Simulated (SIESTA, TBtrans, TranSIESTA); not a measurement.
# two K(100) faces with their outer planes 3.2 Å apart: electron transport, part 2 of 5

How does two K(100) faces with their outer planes 3.2 Å apart carry current as the voltage rises? The current runs along the third cell vector; the first and last atoms are layers of the leads.

SIESTA 5.4.2, TranSIESTA 5.4.2 and TBtrans 5.4.2; PBEsol, numerical atomic orbitals (SZP), PseudoDojo norm-conserving files converted to PSML; Green functions with half-infinite leads (the session's first sound run).

So far. Step 2 (One principal layer of the lead): SIESTA lists orbital radii in bohr. The longest on the lead's atoms, 10.01 bohr, is 5.30 Å, so two such orbitals overlap up to 10.60 Å; the nearest atoms of layers two apart are 13.72 Å apart. The projectors of the pseudopotentials let the Hamiltonian reach a little farther than the overlap. Step 3 (Self-consistent junction, 0 V, case first run): The open region is not held to a fixed charge; it ends 0.0022 electron over neutrality, which is small.

**4. Transmission at zero bias, case first run**

This step: PBEsol, numerical atomic orbitals (SZP), PseudoDojo norm-conserving files converted to PSML; open system by non-equilibrium Green functions (TBtrans 5.4.2).

With the Hamiltonian fixed, the transmission follows on an energy grid along the real axis; no further self-consistency is needed.

TBT.fdf

```
TS.Voltage 0 eV
%block TBT.k
  10 0 0 0.0
  0 10 0 0.0
  0 0 1 0.0
%endblock TBT.k
%block TBT.Contour.line
  from -1.02 eV to 1.02 eV
  delta 0.04 eV
  method mid-rule
%endblock TBT.Contour.line
TBT.T.Bulk true
TBT.DOS.Gf true
TBT.T.Eig 0
TBT.Elecs.Eta 0.0001 eV
%include DEV.fdf
```

Launch:

```bash
$ OMP_NUM_THREADS=1 mpirun -n 4 tbtrans TBT.fdf > main.tbt0.out
```

What it wrote:

```text
[set-up: chosen lines alone; mixer, timer, moment and ruler lines and repeats of a warning are left out throughout]
                           *  WELCOME TO TBtrans  *
reinit: Reading from file TBT.fdf
reinit: System Label: DEV
tbt: Number of transport k-points = 52
tbt: Electronic temperature (reference)             =  300.0000 K
tbt: No applied bias
tbt:           >> Electrodes <<
tbt: >> Left
tbt:   Chemical shift                               =    0.000000 eV
tbt:   Electronic temperature                       =  300.000000 K
tbt:   Electrode self-energy imaginary Eta          =  0.1000E-03 eV
tbt: >> Right
tbt:   Chemical shift                               =    0.000000 eV
tbt:   Electronic temperature                       =  300.000000 K
tbt:   Electrode self-energy imaginary Eta          =  0.1000E-03 eV
ts:              >> TBtrans contour <<
 Left principal cell is perfect!
 Right principal cell is perfect!
Region (4): [A]-device
  [ 5 -- 8 ]
  [ 1 -- 4 ]
  [ 5 -- 8 ]
  [ 9 -- 12 ]
  [ 5 -- 8 ]
Region (2): [TRI] device region
tbt: [memory] sum of electrode and sparse: 594.500 kB
tbt: Estimated file size of DEV.TBT.nc: 1.006 MB
[...]
Currents (ensure entire Fermi function window):
Left -> Right, V [V] / I [A]:  0.00000     V /  0.00000     A
Left -> Right, V [V] / P [W]:  0.00000     V /  0.00000     W
```

It took 5 s on 4 MPI ranks of Arm Neoverse V1, shared host; peak memory 0.17 GiB.

This step gave:

```yaml
transmission_at_the_fermi_level: 1.139
open_channels_of_the_lead: 1.209
conductance: 1.132 G₀
conductance_per_area: 3.15e14 S/m²
thermopower: -3.827 μV/K
```

One spin. Transmission against energy, zero at the Fermi level:

| energy (eV) | transmission |
| --- | --- |
| -1.000 | 0.592 |
| -0.920 | 0.634 |
| -0.800 | 0.655 |
| -0.720 | 0.692 |
| -0.600 | 0.816 |
| -0.520 | 0.840 |
| -0.440 | 0.903 |
| -0.320 | 0.940 |
| -0.240 | 0.967 |
| -0.160 | 1.03 |
| -0.040 | 1.11 |
| 0.000 | 1.14 |
| 0.040 | 1.15 |
| 0.160 | 1.22 |
| 0.240 | 1.29 |
| 0.320 | 1.32 |
| 0.440 | 1.38 |
| 0.520 | 1.41 |
| 0.600 | 1.42 |
| 0.720 | 1.36 |
| 0.800 | 1.26 |
| 0.840 | 1.39 |
| 0.920 | 1.52 |
| 0.960 | 1.53 |
| 1.000 | 1.47 |

At the mean Fermi level; k in fractions of b1, b2. Transmission by k, the first 40 of 52 rows:

| k1 | k2 | weight | t |
| --- | --- | --- | --- |
| -0.4 | 0 | 0.02 | 1.744 |
| -0.3 | 0 | 0.02 | 0.9972 |
| -0.2 | 0 | 0.02 | 0.9989 |
| -0.1 | 0 | 0.02 | 0.9994 |
| 0 | 0 | 0.01 | 0.9995 |
| 0.5 | 0 | 0.01 | 1.939 |
| -0.4 | 0.1 | 0.02 | 1.606 |
| -0.3 | 0.1 | 0.02 | 0.9966 |
| -0.2 | 0.1 | 0.02 | 0.9986 |
| -0.1 | 0.1 | 0.02 | 0.9992 |
| 0 | 0.1 | 0.02 | 0.9994 |
| 0.1 | 0.1 | 0.02 | 0.9992 |
| 0.2 | 0.1 | 0.02 | 0.9986 |
| 0.3 | 0.1 | 0.02 | 0.9966 |
| 0.4 | 0.1 | 0.02 | 1.606 |
| 0.5 | 0.1 | 0.02 | 1.929 |
| -0.4 | 0.2 | 0.02 | 0.9855 |
| -0.3 | 0.2 | 0.02 | 0.9947 |
| -0.2 | 0.2 | 0.02 | 0.9975 |
| -0.1 | 0.2 | 0.02 | 0.9986 |
| 0 | 0.2 | 0.02 | 0.9989 |
| 0.1 | 0.2 | 0.02 | 0.9986 |
| 0.2 | 0.2 | 0.02 | 0.9975 |
| 0.3 | 0.2 | 0.02 | 0.9947 |
| 0.4 | 0.2 | 0.02 | 0.9855 |
| 0.5 | 0.2 | 0.02 | 1.887 |
| -0.4 | 0.3 | 0.02 | 0.9708 |
| -0.3 | 0.3 | 0.02 | 0.9893 |
| -0.2 | 0.3 | 0.02 | 0.9947 |
| -0.1 | 0.3 | 0.02 | 0.9966 |
| 0 | 0.3 | 0.02 | 0.9972 |
| 0.1 | 0.3 | 0.02 | 0.9966 |
| 0.2 | 0.3 | 0.02 | 0.9947 |
| 0.3 | 0.3 | 0.02 | 0.9893 |
| 0.4 | 0.3 | 0.02 | 0.9708 |
| 0.5 | 0.3 | 0.02 | 1.692 |
| -0.4 | 0.4 | 0.02 | 0.9074 |
| -0.3 | 0.4 | 0.02 | 0.9708 |
| -0.2 | 0.4 | 0.02 | 0.9855 |
| -0.1 | 0.4 | 0.02 | 1.606 |

Mulliken DOS an atom, one spin over height of the atomic layer and energy from the Fermi level.

Ten even steps from '_' (0.168 states/eV) to '@' (0.515 states/eV), each cell a mean:
```
##@@@@##
##@@@@##
++%%%%++
**%%%%**
==****==
==****==
==####==
==****==
++####++
==****==
--++++--
--****--
::++++::
::====::
::====::
::====::
::====::
::====::
::----::
__....__
__::::__
..----..
```
Columns: height of the atomic layer (Å) from 11.9 to 20.4 (not evenly spaced); rows upwards: energy from the Fermi level (eV) from -1 to 1.

One spin. The open channels of the lead by energy, zero at the Fermi level:

energy (eV), open channels of the lead and a bar from the least value:
```
   -1.000       0.69 
   -0.920       0.69 
   -0.880       0.69 
   -0.800       0.69 
   -0.720       0.81 ####
   -0.640       0.89 #######
   -0.600       0.89 #######
   -0.520       0.89 #######
   -0.440       0.97 #########
   -0.360       0.97 #########
   -0.320       1.01 ##########
   -0.240       1.01 ##########
   -0.160       1.09 #############
   -0.120       1.13 ##############
   -0.040       1.21 #################
    0.000       1.21 #################
    0.040       1.21 #################
    0.120       1.29 ####################
    0.160       1.29 ####################
    0.240       1.37 ######################
    0.320       1.37 ######################
    0.360       1.37 ######################
    0.440       1.45 #########################
    0.520       1.45 #########################
    0.600       1.45 #########################
    0.640       1.47 #########################
    0.720       1.49 ##########################
    0.800       1.33 #####################
    0.880       1.37 ######################
    0.920       1.61 ##############################
    1.000       1.57 #############################
```

One spin; device region. Density of states, device against energy, zero at the Fermi level; read off at these points:

| energy (eV) | density of states, device (states/eV) |
| --- | --- |
| -1.000 | 1.02 |
| -0.920 | 0.933 |
| -0.880 | 0.883 |
| -0.800 | 0.803 |
| -0.720 | 1.04 |
| -0.640 | 1.24 |
| -0.600 | 1.18 |
| -0.520 | 1.06 |
| -0.440 | 1.19 |
| -0.360 | 1.09 |
| -0.320 | 1.15 |
| -0.240 | 1.08 |
| -0.160 | 1.23 |
| -0.120 | 1.24 |
| -0.040 | 1.44 |
| 0.000 | 1.39 |
| 0.040 | 1.33 |
| 0.120 | 1.45 |
| 0.160 | 1.41 |
| 0.200 | 1.60 |
| 0.240 | 1.55 |
| 0.320 | 1.43 |
| 0.360 | 1.37 |
| 0.400 | 1.55 |
| 0.440 | 1.52 |
| 0.520 | 1.43 |
| 0.600 | 1.37 |
| 0.640 | 1.50 |
| 0.720 | 1.78 |
| 0.800 | 1.51 |
| 0.840 | 1.89 |
| 0.880 | 1.69 |
| 0.920 | 1.90 |
| 1.000 | 1.91 |

The conductance is 1.13 G0. By hand: With G0 = 2e²/h = 77.48 µS, G = 1.13 × 77.48 µS = 87.7 µS, a resistance of 11.4 kΩ a cell. Mott's formula S = −(π²k²T/3e) d ln T/dE has the factor 7.33 µV/K × eV at 300 K; T(−0.05 eV) = 1.101 and T(+0.05 eV) = 1.156 give a slope of 0.487 per eV and S ≈ -3.57 µV/K, against -3.83 from the full integral. Per area that is a resistance of 0.00318 Ω µm², or 0.189 fΩ m² once the contact resistance of the lead's 1.203 channels (thermal mean) is taken off.

**5. The open system under bias, case first run, bias 0.25 V**

This step: PBEsol, numerical atomic orbitals (SZP), PseudoDojo norm-conserving files converted to PSML; open system by non-equilibrium Green functions (TranSIESTA 5.4.2).

The lower lead's level is set to +0.125 eV and the upper one's to -0.125 eV. The run starts from the density of the voltage before, since a large jump in bias often fails to converge.

DEV.fdf

```
SystemLabel DEV
NumberOfAtoms 12
NumberOfSpecies 1
%block ChemicalSpeciesLabel
  1 19 K
%endblock ChemicalSpeciesLabel
LatticeConstant 1.0 Ang
%block LatticeVectors
  5.280000 0.000000 0.000000
  0.000000 5.280000 0.000000
  0.000000 0.000000 32.240000
%endblock LatticeVectors
AtomicCoordinatesFormat Ang
%block AtomicCoordinatesAndAtomicSpecies
  0.000000 0.000000 1.320000 1
  2.640000 2.640000 3.960000 1
  0.000000 0.000000 6.600000 1
  2.640000 2.640000 9.240000 1
  0.000000 0.000000 11.880000 1
  2.640000 2.640000 14.520000 1
  0.000000 0.000000 17.720000 1
  2.640000 2.640000 20.360000 1
  0.000000 0.000000 23.000000 1
  2.640000 2.640000 25.640000 1
  0.000000 0.000000 28.280000 1
  2.640000 2.640000 30.920000 1
%endblock AtomicCoordinatesAndAtomicSpecies
XC.Functional GGA
XC.Authors PBEsol
PAO.BasisSize SZP
PAO.EnergyShift 0.01 Ry
PAO.SplitNorm 0.15
Mesh.Cutoff 300 Ry
ElectronicTemperature 300 K
Spin non-polarized
MaxSCFIterations 120
SCF.MustConverge true
SCF.DM.Tolerance 0.002
SCF.H.Tolerance 0.03 eV
TS.SCF.DM.Tolerance 0.0001
TS.SCF.H.Tolerance 3.675e-04 Ry
SCF.Mixer.Method Pulay
SCF.Mixer.Weight 0.05
SCF.Mixer.History 4
WriteMullikenPop 1
%block kgrid.MonkhorstPack
  6 0 0 0.0
  0 6 0 0.0
  0 0 2 0.0
%endblock kgrid.MonkhorstPack
%block TS.Elecs
  Left
  Right
%endblock TS.Elecs
%block TS.Elec.Left
  HS ELEC.TSHS
  DM-init bulk
  chemical-potential Left
  semi-inf-direction -A3
  electrode-position 1
  bulk true
  Eta 0.0001 eV
  Out-of-core true
  tbt.Out-of-core false
%endblock TS.Elec.Left
%block TS.Elec.Right
  HS ELEC.TSHS
  DM-init bulk
  chemical-potential Right
  semi-inf-direction +A3
  electrode-position end -1
  bulk true
  Eta 0.0001 eV
  Out-of-core true
  tbt.Out-of-core false
%endblock TS.Elec.Right
%block TS.ChemPots
  Left
  Right
%endblock TS.ChemPots
%block TS.ChemPot.Left
  mu V/2
  contour.eq
    begin
      C-Left
      T-Left
    end
%endblock TS.ChemPot.Left
%block TS.Contour.C-Left
  part circle
  from -60.0 eV + V/2 to -10 kT + V/2
  points 40
  method g-legendre
%endblock TS.Contour.C-Left
%block TS.Contour.T-Left
  part tail
  from prev to inf
  points 10
  method g-fermi
%endblock TS.Contour.T-Left
%block TS.ChemPot.Right
  mu -V/2
  contour.eq
    begin
      C-Right
      T-Right
    end
%endblock TS.ChemPot.Right
%block TS.Contour.C-Right
  part circle
  from -60.0 eV - V/2 to -10 kT - V/2
  points 40
  method g-legendre
%endblock TS.Contour.C-Right
%block TS.Contour.T-Right
  part tail
  from prev to inf
  points 10
  method g-fermi
%endblock TS.Contour.T-Right
TS.Elecs.Neglect.Principal true
TS.Contours.Eq.Pole 2.5 eV
%block TS.Contours.nEq
  neq
%endblock TS.Contours.nEq
%block TS.Contour.nEq.neq
  part line
  from -|V|/2 - 5 kT to |V|/2 + 5 kT
  delta 0.02 eV
  method mid-rule
%endblock TS.Contour.nEq.neq
Diag.ParallelOverK true
SaveElectrostaticPotential true
DM.UseSaveDM true
SolutionMethod transiesta
TS.Voltage 0.25 eV
TS.SCF.dQ.Converge false
TS.Contours.nEq.Eta 0.005 eV
```

Launch:

```bash
$ OMP_NUM_THREADS=1 mpirun -n 4 siesta DEV.fdf > main.scf0.25.out
```

What it wrote:

```text
[set-up: chosen lines alone; mixer, timer, moment and ruler lines and repeats of a warning are left out throughout]
                           *  WELCOME TO SIESTA  *
reinit: Reading from file DEV.fdf
reinit: System Label: DEV
Semicore shell(s) with  8 electrons included in the valence for K
# WARNING: This information might be incomplete!
siesta: System type = bulk
initatomlists: Number of atoms, orbitals, and projectors:     12    96   216
redata: Spin configuration                          = none
redata: Mesh Cutoff                                 =   300.0000 Ry
redata: Max. number of SCF Iter                     =      120
Total number of electrons:   108.000000
siesta: k-grid: Number of k-points = 46
Electrode: Left has very few k-points in the semi-infinite direction, at least 20 is recommended.
ts: Voltage                                         =    0.2500 Volts
ts: Electronic temperature                          =  300.000000 K
ts: Solution method                                 =    BTD
ts:           >> Electrodes <<
ts: >> Left
ts:   Semi-infinite direction for electrode         = negative wrt. E3
ts:   Chemical shift                                =    0.125000 eV
ts:   Electronic temperature                        =  300.000000 K
ts:   Bulk H, S in electrode region                 =    T
ts: >> Right
ts:   Semi-infinite direction for electrode         = positive wrt. E3
ts:   Chemical shift                                =   -0.125000 eV
ts:   Electronic temperature                        =  300.000000 K
ts:   Bulk H, S in electrode region                 =    T
ts:            >> Residual contour <<
ts:    Number of poles                              =   16
ts:    Number of poles                              =   16
ts:          >> Equilibrium contour <<
ts:         >> non-Equilibrium contour <<
 Left principal cell is perfect!
 Right principal cell is perfect!
Attempting to read DM, EDM from TSDE file... Succeeded...
                     *  WELCOME TO TRANSIESTA  *
InitMesh: MESH = 60 x 60 x 360 = 1296000
InitMesh: Mesh cutoff (required, used) =   300.000   344.601 Ry
[...]
transiesta: Charge distribution, target =    108.00000
Total charge                  [Q]  :    108.00229
Device                        [D]  :     35.73833
Left                          [E1] :    35.73407
Left                 / device [C1] :     0.26495
Right                         [E2] :    35.73407
Right                / device [C2] :     0.26495
Other                         [O]  :      0.26593
Excess charge                [dQ]  :  2.28941E-03
ts-q:         D        E1        C1        E2        C2         dQ
ts-q:    35.710    35.734     0.302    35.734     0.132 -0.122E+00
[...]
iscf     Eharris(eV)        E_KS(eV)     FreeEng(eV)     dDmax    Ef(eV) dHmax(eV)
ts-scf:    1   -12929.244737   -12930.512152   -12930.512152  0.034471 -2.801540  3.547025
ts-q:    35.910    35.734     0.237    35.734     0.384  0.265E+00
ts-scf:    2   -12930.872189   -12931.865434   -12931.865434  0.091360 -2.801540  5.773264
ts-q:    35.718    35.734     0.257    35.734     0.263 -0.278E-01
ts-scf:    3   -12930.063764   -12931.293260   -12931.293260  0.061118 -2.801540  0.798052
ts-q:    35.750    35.734     0.269    35.734     0.263  0.154E-01
ts-scf:    4   -12931.647648   -12931.474190   -12931.474190  0.006881 -2.801540  0.229870
ts-q:    35.746    35.734     0.267    35.734     0.254  0.123E-02
ts-scf:    5   -12931.318094   -12931.397984   -12931.397984  0.003643 -2.801540  0.111284
ts-q:    35.749    35.734     0.262    35.734     0.258  0.294E-02
ts-scf:    6   -12931.399419   -12931.398620   -12931.398620  0.001403 -2.801540  0.035902
ts-q:    35.749    35.734     0.260    35.734     0.259  0.142E-02
ts-scf:    7   -12931.376973   -12931.387888   -12931.387888  0.000927 -2.801540  0.027953
ts-q:    35.747    35.734     0.258    35.734     0.261  0.407E-03
ts-scf:    8   -12931.379123   -12931.383522   -12931.383522  0.000734 -2.801540  0.022086
ts-q:    35.749    35.734     0.259    35.734     0.261  0.220E-02
ts-scf:    9   -12931.399005   -12931.391215   -12931.391215  0.000203 -2.801540  0.019490
ts-q:    35.748    35.734     0.258    35.734     0.262  0.208E-02
ts-scf:   10   -12931.390630   -12931.390920   -12931.390920  0.000300 -2.801540  0.010863
ts-q:    35.748    35.734     0.258    35.734     0.262  0.217E-02
ts-scf:   11   -12931.390548   -12931.390719   -12931.390719  0.000154 -2.801540  0.009538
ts-q:    35.748    35.734     0.258    35.734     0.262  0.203E-02
ts-scf:   12   -12931.388430   -12931.389588   -12931.389588  0.000093 -2.801540  0.008965
ts-q:    35.749    35.734     0.257    35.734     0.262  0.186E-02
ts-scf:   13   -12931.381320   -12931.385454   -12931.385454  0.000464 -2.801540  0.005221
ts-q:    35.749    35.734     0.257    35.734     0.261  0.182E-02
ts-scf:   14   -12931.382714   -12931.384092   -12931.384092  0.000295 -2.801540  0.001980
ts-q:    35.749    35.734     0.257    35.734     0.261  0.182E-02
ts-scf:   15   -12931.383678   -12931.383885   -12931.383885  0.000085 -2.801540  0.001753
SCF Convergence by DM+H criterion
max |DM_out - DM_in|         :     0.0000852587
max |H_out - H_in|      (eV) :     0.0017525637
     Q(TS) - Q(dev)          :     0.0018212714
SCF cycle converged after 15 iterations
[...]
siesta: E_KS(eV) =            -9786.4624
[...]
Max    0.134414    constrained
[...]
Max    0.134414    constrained
[...]
transiesta: Charge distribution, target =    108.00000
Total charge                  [Q]  :    108.00182
Device                        [D]  :     35.74912
Left                          [E1] :    35.73407
Left                 / device [C1] :     0.25722
Right                         [E2] :    35.73407
Right                / device [C2] :     0.26142
Other                         [O]  :      0.26593
Excess charge                [dQ]  :  1.82127E-03
[...]
siesta: Final energy (eV):
siesta:  Band Struct. =   -2205.727284
siesta:       Kinetic =    3334.792147
siesta:       Hartree =    3148.405238
siesta:         Edftu =       0.000000
siesta:       Eso     =       0.000000
siesta:    Ext. field =       0.000000
siesta:         Exch. =   -1892.989571
siesta:         Corr. =    -157.717575
siesta:     Bulk bias =       0.000000
siesta:   Exch.-corr. =   -2050.707146
siesta:  Ion-electron =   -9939.216519
siesta:       Ion-ion =   -4279.736091
siesta:       Ekinion =       0.000000
siesta: D3 dispersion =       0.000000
siesta:         Total =   -9786.462372
ts:         E-dN  =      -1.233760
ts:     Band Stru =    -733.621873
ts:       Kinetic =    1111.593298
ts:      Ion-elec =  -10860.939184
ts:         Total =  -12931.383885
siesta:         Fermi =      -2.801540
siesta: Atomic forces (eV/Ang):
siesta:      1    0.000000   -0.000000   -0.007576
siesta:      2   -0.000058   -0.000182   -0.002390
siesta:      3    0.001285   -0.008364    0.029546
siesta:      4    0.001890   -0.010342    0.083059
siesta:      5   -0.000420    0.001739   -0.097933
siesta:      6   -0.000043    0.000511    0.107931
siesta:      7    0.000109    0.000049   -0.134414
siesta:      8    0.000529   -0.002298   -0.063577
siesta:      9   -0.002456    0.012809    0.040478
siesta:     10   -0.000964    0.006313    0.040951
siesta:     11    0.000129   -0.000234    0.003641
siesta:     12   -0.000000    0.000000   -0.008981
siesta: ----------------------------------------
siesta:    Tot   -0.000000    0.000000   -0.009263
[...]
WARNING: BASIS_ENTHALPY and BASIS_HARRIS_ENTHALPY files are deprecated. They will be removed in future releases.
[...]
Mulliken Atomic Populations:
Atom #   charge [q] valence [e]  Species
     1    -0.000000    9.000000  K
     2    -0.000011    9.000011  K
     3    -0.000640    9.000640  K
     4     0.005009    8.994991  K
     5    -0.006470    9.006470  K
     6    -0.001832    9.001832  K
     7     0.000130    8.999870  K
     8    -0.000266    9.000266  K
     9    -0.001708    9.001708  K
    10     0.003898    8.996102  K
    11     0.000068    8.999932  K
    12     0.000000    9.000000  K
--------------------
 Total    -0.001821
[...]
Job completed
Job completed
```

Run time: 28 s. Hardware: 4 MPI ranks; peak memory 1 GiB.

This step gave:

- excess charge of the open region: 0.00182 e

Electrostatic, planar mean. Potential energy less that at 0 V, bias 0.25 V against z:

| z (Å) | potential energy less that at 0 V, bias 0.25 V (eV) |
| --- | --- |
| 0 | 0.125 |
| 1 | 0.127 |
| 2 | 0.129 |
| 3 | 0.131 |
| 4 | 0.132 |
| 5 | 0.134 |
| 6 | 0.135 |
| 7 | 0.137 |
| 8 | 0.137 |
| 9 | 0.127 |
| 10 | 0.0987 |
| 11 | 0.0573 |
| 12 | 0.0252 |
| 13 | 0.0116 |
| 14 | 0.00703 |
| 15 | -2.1e-4 |
| 16 | -0.0139 |
| 17 | -0.0296 |
| 18 | -0.0413 |
| 19 | -0.0508 |
| 20 | -0.0636 |
| 21 | -0.0843 |
| 22 | -0.110 |
| 23 | -0.132 |
| 24 | -0.142 |
| 25 | -0.142 |
| 26 | -0.139 |
| 27 | -0.137 |
| 28 | -0.135 |
| 29 | -0.132 |
| 30 | -0.130 |
| 31 | -0.128 |
| 32 | -0.126 |

The open region is not held to a fixed charge; it ends 0.0018 electron over neutrality, which is small. Over a third of the bias falls in the electrode layers or within 2 Å of them; a longer scattering region was not tried.

(Part 2 of 5 ends here.)

[Logs are printed without paths, hosts, clocks, repeated set-up lines and the standing remarks that a program may print on its own settings, such as how far it seeks lower states.]

[Hosts, paths, dates, database ids (printed as entryN), source tags and the programs' standing remarks are cut or masked in the printed files.]

[The hand estimate by Mott's formula is printed only where it lies within 25 % of the full integral.]
